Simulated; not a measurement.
Records of electronic-structure calculations.

```json
{"subject": "Stack of F-BN-H chair under H-BN-H chair, shifted by a third of the diagonal in a perpendicular field", "lattice_ang": [[2.602, -0.0, 0.0], [-1.301, 2.2534, 0.0], [0.0, 0.0, 25.737]], "atoms": [["H", 0.6667, 0.3333, 0.3497], ["N", 0.6667, 0.3333, 0.3897], ["B", 0.3333, 0.6667, 0.4104], ["F", 0.3333, 0.6667, 0.4631], ["H", 0.0, 1.0, 0.5432], ["N", 0.0, 1.0, 0.5832], ["B", 0.6667, 0.3333, 0.6038], ["H", 0.6667, 0.3333, 0.6503]], "method": "plane-wave DFT, PBE-D3(BJ), built-in PAW (and 2 further levels or steps)", "program": "unnamed code", "settings_of_one_run": "cutoff 420 eV, 18×18×1 k-mesh, smearing width 0.05 eV, 2 layers", "cost": "11 runs, 4.8 min in all on 2 threads of Intel Xeon Platinum 8375C at 2.90GHz (Ice Lake), shared host (the runs of this entry)", "notes": "The program’s warnings: vacuum below Fermi and xc potential rough in thin density. There is no gap over 0.03 eV, with or without the field.", "results": {"gap_without_field": "none", "work_function_upper_face": "8.46 eV", "step_between_the_vacuum_levels": "6.10 eV", "equivalent_conductor_thickness_atoms_held": "11.0 Å", "equivalent_conductor_thickness_atoms_relaxed": "11.2 Å"}}
```

[Logs are printed without paths, hosts, clocks, repeated set-up lines and the standing remarks that a program may print on its own settings, such as how far it seeks lower states.]

[Hosts, paths, dates, database ids (printed as entryN), source tags and the programs' standing remarks are cut or masked in the printed files.]

[Maps of the electrostatic potential energy from the program leave out the sawtooth potential of an applied field or a dipole correction, so their vacuum need not be flat; planar profiles and work functions include it.]
